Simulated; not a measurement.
# The 1T-SnSSe bilayer (AA) between two gates

Aim: screening and gap of the neutral 1T-SnSSe bilayer (AA) between oppositely charged gates.

Program: an electronic-structure code. Level of theory: plane-wave DFT, PBE-D3(BJ), built-in PAW, in the first sound run; inputs show where later runs differ. Results are calculated unless marked as measured.

Most raw output is cut from this account.

### Step 1. The structure

The cell holds 6 atoms: 2 Se, 2 Sn and 2 S. Cell: a = 3.785 Å, b = 3.785 Å, c = 45.246 Å, α = 90.0°, β = 90.0°, γ = 120.0°. Regions: layer 1: 1T-SnSSe, 3 atoms (1 Se, 1 Sn and 1 S); layer 2: 1T-SnSSe, 3 atoms (1 Se, 1 Sn and 1 S). Vacuum lies along c.

### Step 2. Relaxing the slab

The starting cell is a guess, so the in-plane lattice and the atoms are relaxed first, with the slab cut off from its images along the normal.

input.yaml

```yaml
crystal:
  lattice:
    - [3.785, 0.0, 0.0]
    - [-1.8925, 3.2779061533, 0.0]
    - [0.0, 0.0, 45.245742039]
  atoms:
    - { symbol: Se, position: [0.6666666667, 0.3333333333, 0.4210340939] }
    - { symbol: Sn, position: [0.0, 0.0, 0.446526964] }
    - { symbol: S, position: [0.3333333333, 0.6666666667, 0.466295171] }
    - { symbol: Se, position: [0.6666666667, 0.3333333333, 0.533704829] }
    - { symbol: Sn, position: [0.0, 0.0, 0.5591976993] }
    - { symbol: S, position: [0.3333333333, 0.6666666667, 0.5789659061] }
  periodic: [true, true, false]
kpoints:
  mp_grid: { grid: [12, 12, 1] }
hamiltonian:
  xc: pbe
  dispersion: d3bj
scf:
  occupations: { method: fermi_dirac, width: 0.05 }
  convergence: { dr2_threshold: 1.0e-09 }
relax:
  f_tol: 0.004
  max_steps: 90
  cell: {}
output:
  write_potential: true
  write_density: true
  volumetric_format: npy
```

On the command line:

```sh
> dft run input.yaml --threads 4 --pin off --max-ram 8192MiB --backend cpu --events-out ev --progress --plain --runs-dir out
```

Wall time 5.4 min (4 threads of Intel Xeon at 2.50GHz (Skylake/Cascade Lake), shared host); peak memory 1.1 GiB; 18 min of CPU time.

Step by step:

```tsv
step	energy less that of the first step (eV)	largest force component (eV/Å)	volume (Å³)
1	0.0000	5.1528	561.36
2	-3.4664	3.1580	577.06
3	-4.8369	1.3349	574.88
4	-5.1422	0.1990	565.97
5	-5.2249	0.1159	562.35
6	-5.2474	0.1269	553.62
7	-5.2505	0.0517	551.82
8	-5.2508	0.0027	551.47
9*	-5.2502	0.0026	551.47
10	-5.2503	0.0020	550.93
11*	-5.2502	0.0020	550.93
```

Relaxation steps marked * repeat the geometry before them on a plane-wave basis chosen anew for their cell, so energy and pressure can jump there.

Forces are held to the 6 operations that the run works with; a distortion that breaks them can't arise in this run.

```tsv
cell as run	before	after	change
a (Å)	3.785	3.750	-0.9 %
b (Å)	3.785	3.750	-0.9 %
```

The atoms that moved most (Å, along periodic axes as changes of fractional coordinates times the final cell, across vacuum about the mean position):

```tsv
atom	dx	dy	dz	length
S6	0.000	0.000	0.938	0.938
Se1	0.000	0.000	-0.904	0.904
Sn2	0.000	0.000	-0.440	0.440
Sn5	0.000	0.000	0.371	0.371
S3	0.000	0.000	0.128	0.128
Se4	0.000	0.000	-0.092	0.092
```

The relaxed structure:

```xyz
6
Lattice="3.7497 0.0000 0.0000 -1.8748 3.2473 0.0000 0.0000 0.0000 45.2457" Properties=species:S:1:pos:R:3
Se    1.8748    1.0824   18.1458
Sn    0.0000    0.0000   19.7638
S     0.0000    2.1649   21.2254
Se    1.8748    1.0824   24.0556
Sn    0.0000    0.0000   25.6721
S     0.0000    2.1649   27.1335
```

The lattice constant a goes from 3.785 to 3.750 Å.

### Step 3. Gated layer, displacement field 0, start network

The slab is cut off from its images along the normal. Two sheets of opposite charge stand for the gates, so the stack stays neutral in a displacement field; barriers ahead of the sheets keep electrons from leaking to them. The uncharged case sets the zero.

The cell differs from the one that the last finished run ended in (c 45.246 → 46.088 Å).

input.yaml

```yaml
crystal:
  lattice:
    - [3.74966472, 0.0, 0.0]
    - [-1.87483236, 3.2473049032, 0.0]
    - [0.0, 0.0, 46.0877022056]
  atoms:
    - { symbol: Se, position: [0.6666666667, 0.3333333333, 0.4024934877] }
    - { symbol: Sn, position: [0.0, 0.0, 0.4376013549] }
    - { symbol: S, position: [0.3333333333, 0.6666666667, 0.4693147484] }
    - { symbol: Se, position: [0.6666666667, 0.3333333333, 0.530722268] }
    - { symbol: Sn, position: [0.0, 0.0, 0.5657978093] }
    - { symbol: S, position: [0.3333333333, 0.6666666667, 0.5975065123] }
  periodic: [true, true, false]
  symmetry: { detect: true }
kpoints:
  mp_grid: { grid: [24, 24, 1] }
  band_path:
    path: [[0, 0, 0], [0.5, 0, 0], [0.33333333, 0.33333333, 0], [0, 0, 0]]
    npoints: 16
hamiltonian:
  xc: pbe
  dispersion: d3bj
scf:
  occupations: { method: fermi_dirac, width: 0.02585 }
  convergence: { dr2_threshold: 1.0e-10 }
output:
  forces: true
  eigenvalues: true
  dos: { projected: true, e_range: [-3, 3], de: 0.01 }
  write_potential: true
  write_density: true
  volumetric_format: npy
  elf: true
external_charges:
  - { charge: 0, barrier: 10, axis: 3, height: 31.038, sigma: 0.25 }
  - { charge: 0, barrier: 10, axis: 3, height: 15.05, sigma: 0.25 }
```

It took 2.4 min on 4 threads; peak memory 1.8 GiB; 8.8 min of CPU time.

This step gave:

| Item | Value |
| --- | --- |
| gap along the path | 0.8054 eV |
| smallest direct gap along the path | 1.181 eV |
| gap, the smaller of path and mesh | 0.8054 eV |
| potential beyond the upper barrier and gate, less the barrier, from the Fermi level | 5.932 eV |

Running mean over a fixed 2.7 Å (it still follows the layers) of the planar mean; beyond a gate it holds the 10 eV model barrier. Table of electron's electrostatic potential energy less the Fermi level by z:

z (Å), electron's electrostatic potential energy less the Fermi level (eV) and a bar from the least value:
```
        4       15.4 #############################
        5       15.4 #############################
        6       15.4 #############################
        7       15.4 #############################
        8       15.4 #############################
        9       15.4 #############################
       10       15.4 #############################
       11       15.4 #############################
       12       15.4 #############################
       13       15.4 #############################
       14       14.2 ###########################
       15       10.6 ######################
       16        6.8 ################
       17        3.5 ###########
       18        0.2 ######
       19       -2.5 ##
       20       -3.8 
       21       -3.5 
       22       -1.1 ####
       23        0.8 #######
       24       -0.1 ######
       25       -2.5 ##
       26       -3.7 
       27       -3.1 #
       28       -0.3 #####
       29        3.7 ###########
       30        7.0 ################
       31       10.8 ######################
       32       14.4 ############################
       33       15.9 ##############################
       34       15.9 ##############################
       35       15.9 ##############################
       36       15.9 ##############################
       37       15.9 ##############################
       38       15.9 ##############################
       39       15.9 ##############################
       40       15.9 ##############################
       41       15.9 ##############################
       42       15.9 ##############################
```

The density of states has structure finer than the step of the table below, so its rows give means over 0.1 eV, whole bins alone (the curve runs from -3 to 2.38 eV). Peaks (eV: height): -2.62: 11.2, -1.95: 5.64, -1.56: 13.6, -1.23: 13.3, -1.05: 14.4, -1.00: 15.3, -0.67: 7.26.

Table of density of states by energy, zero at the Fermi level of the run, which the smearing sets inside the gap; means over each step:

energy (eV), density of states (states/eV a cell) and a bar:
```
     -2.9        4.6 ############
     -2.8        4.5 ############
     -2.7        4.3 ############
     -2.6        6.3 #################
     -2.5        3.5 #########
     -2.4        3.1 ########
     -2.3        2.9 ########
     -2.2        2.9 ########
     -2.1        3.8 ##########
     -2.0        4.3 ############
     -1.9        3.9 ##########
     -1.8        3.2 #########
     -1.7        6.0 ################
     -1.6       10.8 #############################
     -1.5        5.1 ##############
     -1.4        2.8 #######
     -1.3        2.8 #######
     -1.2        9.3 #########################
     -1.1        8.6 #######################
     -1.0       11.2 ##############################
     -0.9        6.6 ##################
     -0.8        5.5 ###############
     -0.7        5.8 ################
     -0.6        3.2 #########
     -0.5        1.6 ####
     -0.4        0.6 ##
     -0.3        0.0 
     -0.2        0.0 
     -0.1        0.0 
      0.0        0.0 
      0.1        0.0 
      0.2        0.0 
      0.3        0.0 
      0.4        0.3 #
      0.5        0.7 ##
      0.6        0.8 ##
      0.7        1.1 ###
      0.8        1.7 ####
      0.9        1.8 #####
      1.0        2.0 #####
      1.1        2.4 ######
      1.2        4.3 ############
      1.3        3.2 ########
      1.4        2.8 ########
      1.5        2.8 ########
      1.6        3.1 ########
      1.7        4.4 ############
      1.8        3.6 ##########
      1.9        1.8 #####
      2.0        2.8 #######
      2.1        0.0
```

Projected DOS per atom over height of the atomic layer and energy from the Fermi level. Layers: Se Sn S Se Sn S from below.

Ten even steps from '0' (0.00 states/eV) to '9' (3.01 states/eV), each cell a mean:
```
000000
000111
111222
111111
221111
111011
010000
000000
000000
000000
000000
000200
401502
503906
605705
302102
806305
303103
202102
102102
212214
112223
```
Columns: height of the atomic layer (Å) from 18.6 to 27.5 (not evenly spaced); rows upwards: energy from the Fermi level (eV) from -2.98 to 2.37.

The electronic bands at the labelled points (eV, zero at the Fermi level of the run, which the smearing sets inside the gap):

```tsv
point	band 33	band 34	band 35	band 36	band 37	band 38	band 39	band 40
Γ	-0.58	-0.58	-0.42	-0.42	1.01	1.80	2.73	2.99
halfway	-1.69	-0.91	-0.83	-0.57	1.27	1.71	3.67	4.09
M	-1.56	-1.22	-1.10	-0.80	0.39	0.70	3.58	3.87
halfway	-1.72	-1.61	-1.23	-1.01	1.12	1.34	4.46	4.67
K	-1.89	-1.73	-1.17	-1.04	1.15	1.82	4.55	4.66
halfway	-1.66	-1.55	-1.08	-0.72	1.69	1.88	4.33	4.53
Γ	-0.58	-0.58	-0.42	-0.42	1.01	1.80	2.73	2.99
```

Valence density in the ca plane at fractional y = 0.000, with atoms of Sn within 0.2 Å of it. It is the smooth field of the valence electrons, not physical close to the nuclei.

Ten steps, logarithmic in the rise over the least value, from '0' (0 e/Å³) to '9' (14 e/Å³), each cell a mean:
```
00000000000000001247985210000000113799631000
00000000000000011235653210000000112466421100
00000000000000111222322211100011122233221110
00000000000001122221112222100012222111122210
00000000000001122221111222110112222111122211
00000000000001122221111222110112222111122211
00000000000000112222222221100011222222222110
00000000000000011223443211000001112344321100
00000000000000001246874210000000113677531000
00000000000000001258996310000000114799731000
```
Columns run along c (16.0 Å, from fractional 0.28 to 0.63 of the cell), rows up along a (3.7 Å). Atoms in or near the plane, at fractional coordinates: Sn at (0.44, 0.00), Sn at (0.57, 0.00).

Electrostatic potential energy in the ca plane at fractional y = 0.000, with atoms of Sn within 0.2 Å of it. With pseudopotentials it is smooth inside the atoms' cores, unlike the true potential.

Ten even steps from '0' (-23 eV) to '9' (10 eV), each cell a mean:
```
99999987666666665306980156666666540399204566
99999987666666665410200356666666652011025666
99999987666666655542123556666666554311345666
99999987666666554555455555666665455555555566
99999987666666544455555545566654445555554556
99999987666666544555555555666655445555555556
99999987666666655544334555666665555433455566
99999987666666665420001456666666553100135666
99999987666666665302750256666666641166014666
99999987666666665208991146666666540599504566
```
Columns run along c (16.0 Å, from fractional 0.28 to 0.63 of the cell; values clipped at the 3rd and 97th percentile), rows up along a (3.7 Å). Atoms in or near the plane, at fractional coordinates: Sn at (0.44, 0.00), Sn at (0.57, 0.00).

ELF in the ca plane at fractional y = 0.000, with atoms of Sn within 0.2 Å of it. It is the smooth field of the valence electrons, not physical close to the nuclei.

Ten even steps from '0' (0.00) to '9' (0.74), each cell a mean:
```
00000000000000012331002321000000133100232100
00000000000001123433223332100012343322333211
00000000000124567643334566410146765333356654
00000000001257999863235898720279987422478987
00000000001369999863126899830389997422589998
00000000001368999863226899830389987422589998
00000000000146788753335787520267886433468875
00000000000012345543333443200024554333344432
00000000000000012332013321000001233211232100
00000000000000002330002320000000123100132100
```
Columns run along c (16.0 Å, from fractional 0.28 to 0.63 of the cell), rows up along a (3.7 Å). Atoms in or near the plane, at fractional coordinates: Sn at (0.44, 0.00), Sn at (0.57, 0.00).

The gap, the smaller of path and mesh, is 0.805 eV.

### Step 4. Gated layer, displacement field 0.905 V/nm

Changes to input.yaml since step 3:

```diff
@@ -28,3 +28,2 @@
   eigenvalues: true
-  dos: { projected: true, e_range: [-3, 3], de: 0.01 }
   write_potential: true
@@ -32,5 +31,6 @@
   volumetric_format: npy
-  elf: true
 external_charges:
   - { charge: 0, barrier: 10, axis: 3, height: 31.038, sigma: 0.25 }
+  - { charge: -0.006088, axis: 3, height: 32.538, sigma: 0.5 }
   - { charge: 0, barrier: 10, axis: 3, height: 15.05, sigma: 0.25 }
+  - { charge: 0.006088, axis: 3, height: 13.55, sigma: 0.5 }
```

Elapsed: 2.6 min, on 4 threads; peak memory 1.6 GiB.

This step gave:

```
gap along the path                                                                  : 0.7642 eV
smallest direct gap along the path                                                  : 1.145 eV
gap, the smaller of path and mesh                                                   : 0.7642 eV
potential beyond the upper barrier and gate, less the barrier, from the Fermi level : 6.331 eV
```

The electronic bands at the labelled points (eV, zero at the Fermi level of the run, which the smearing sets inside the gap):

```tsv
point	band 33	band 34	band 35	band 36	band 37	band 38	band 39	band 40
Γ	-0.62	-0.62	-0.40	-0.40	1.00	1.81	2.70	3.01
halfway	-1.70	-0.90	-0.85	-0.55	1.25	1.72	3.65	4.11
M	-1.58	-1.21	-1.12	-0.78	0.36	0.71	3.55	3.89
halfway	-1.74	-1.62	-1.22	-1.01	1.09	1.37	4.44	4.67
K	-1.90	-1.74	-1.15	-1.04	1.14	1.82	4.54	4.65
halfway	-1.69	-1.55	-1.06	-0.71	1.66	1.91	4.31	4.52
Γ	-0.62	-0.62	-0.40	-0.40	1.00	1.81	2.70	3.01
```

The gap, the smaller of path and mesh, is 0.764 eV.

### Step 5. Gated layer, displacement field 1.81 V/nm

Changes to input.yaml since step 4:

```diff
@@ -33,4 +33,4 @@
   - { charge: 0, barrier: 10, axis: 3, height: 31.038, sigma: 0.25 }
-  - { charge: -0.006088, axis: 3, height: 32.538, sigma: 0.5 }
+  - { charge: -0.012176, axis: 3, height: 32.538, sigma: 0.5 }
   - { charge: 0, barrier: 10, axis: 3, height: 15.05, sigma: 0.25 }
-  - { charge: 0.006088, axis: 3, height: 13.55, sigma: 0.5 }
+  - { charge: 0.012176, axis: 3, height: 13.55, sigma: 0.5 }
```

Run time: 2.4 min. Hardware: 4 threads; peak memory 1.6 GiB; 8.9 min of CPU time.

The electronic bands at the labelled points (eV, zero at the Fermi level of the run, which the smearing sets inside the gap):

```tsv
point	band 33	band 34	band 35	band 36	band 37	band 38	band 39	band 40
Γ	-0.65	-0.65	-0.38	-0.38	0.98	1.82	2.66	3.04
halfway	-1.70	-0.90	-0.88	-0.53	1.24	1.74	3.62	4.13
M	-1.60	-1.19	-1.15	-0.76	0.34	0.73	3.53	3.91
halfway	-1.76	-1.64	-1.21	-0.99	1.06	1.39	4.42	4.66
K	-1.91	-1.76	-1.14	-1.04	1.12	1.83	4.52	4.65
halfway	-1.72	-1.56	-1.05	-0.71	1.63	1.94	4.28	4.50
Γ	-0.65	-0.65	-0.38	-0.38	0.98	1.82	2.66	3.04
```

The gap, the smaller of path and mesh, is 0.721 eV.

### Step 6. Gated layer, displacement field 2.71 V/nm

Changes to input.yaml since step 5:

```diff
@@ -33,4 +33,4 @@
   - { charge: 0, barrier: 10, axis: 3, height: 31.038, sigma: 0.25 }
-  - { charge: -0.012176, axis: 3, height: 32.538, sigma: 0.5 }
+  - { charge: -0.018264, axis: 3, height: 32.538, sigma: 0.5 }
   - { charge: 0, barrier: 10, axis: 3, height: 15.05, sigma: 0.25 }
-  - { charge: 0.012176, axis: 3, height: 13.55, sigma: 0.5 }
+  - { charge: 0.018264, axis: 3, height: 13.55, sigma: 0.5 }
```

The job ended after 2.3 min (4 threads; peak memory 1.6 GiB).

The gap, the smaller of path and mesh, is 0.676 eV.

### Step 7. Gated layer, displacement field 3.62 V/nm

Changes to input.yaml since step 6:

```diff
@@ -28,2 +28,3 @@
   eigenvalues: true
+  dos: { projected: true, e_range: [-3, 3], de: 0.01 }
   write_potential: true
@@ -31,6 +32,7 @@
   volumetric_format: npy
+  elf: true
 external_charges:
   - { charge: 0, barrier: 10, axis: 3, height: 31.038, sigma: 0.25 }
-  - { charge: -0.018264, axis: 3, height: 32.538, sigma: 0.5 }
+  - { charge: -0.024353, axis: 3, height: 32.538, sigma: 0.5 }
   - { charge: 0, barrier: 10, axis: 3, height: 15.05, sigma: 0.25 }
-  - { charge: 0.018264, axis: 3, height: 13.55, sigma: 0.5 }
+  - { charge: 0.024353, axis: 3, height: 13.55, sigma: 0.5 }
```

Elapsed: 2 min, on 4 threads; peak memory 1.8 GiB.

Running mean over a fixed 2.7 Å (it still follows the layers) of the planar mean; beyond a gate it holds the 10 eV model barrier. Electron's electrostatic potential energy less the Fermi level against z:

z (Å), electron's electrostatic potential energy less the Fermi level (eV) and a bar from the least value:
```
        4       13.9 #########################
        6       13.9 #########################
        8       13.9 #########################
       10       13.9 #########################
       12       13.9 #########################
       14       12.9 #######################
       16        6.1 ##############
       18        0.0 #####
       20       -3.9 
       22       -1.2 ####
       24        0.0 #####
       26       -3.6 
       28       -0.1 #####
       30        7.7 ################
       32       15.8 ############################
       34       17.5 ##############################
       36       17.5 ##############################
       38       17.5 ##############################
       40       17.5 ##############################
       42       17.5 ##############################
```

The gap, the smaller of path and mesh, is 0.632 eV.

### Step 8. Gated layer, displacement field -1.81 V/nm

Changes to input.yaml since step 7:

```diff
@@ -35,4 +35,4 @@
   - { charge: 0, barrier: 10, axis: 3, height: 31.038, sigma: 0.25 }
-  - { charge: -0.024353, axis: 3, height: 32.538, sigma: 0.5 }
+  - { charge: 0.012176, axis: 3, height: 32.538, sigma: 0.5 }
   - { charge: 0, barrier: 10, axis: 3, height: 15.05, sigma: 0.25 }
-  - { charge: 0.024353, axis: 3, height: 13.55, sigma: 0.5 }
+  - { charge: -0.012176, axis: 3, height: 13.55, sigma: 0.5 }
```

Wall time 2.4 min (4 threads); peak memory 1.8 GiB.

(Part 1 of 2 ends here.)

[Logs are printed without paths, hosts, clocks, repeated set-up lines and the standing remarks that a program may print on its own settings, such as how far it seeks lower states.]

[Hosts, paths, dates, database ids (printed as entryN), source tags and the programs' standing remarks are cut or masked in the printed files.]

[Maps of the electrostatic potential energy from the program leave out the sawtooth potential of an applied field or a dipole correction, so their vacuum need not be flat; planar profiles and work functions include it.]
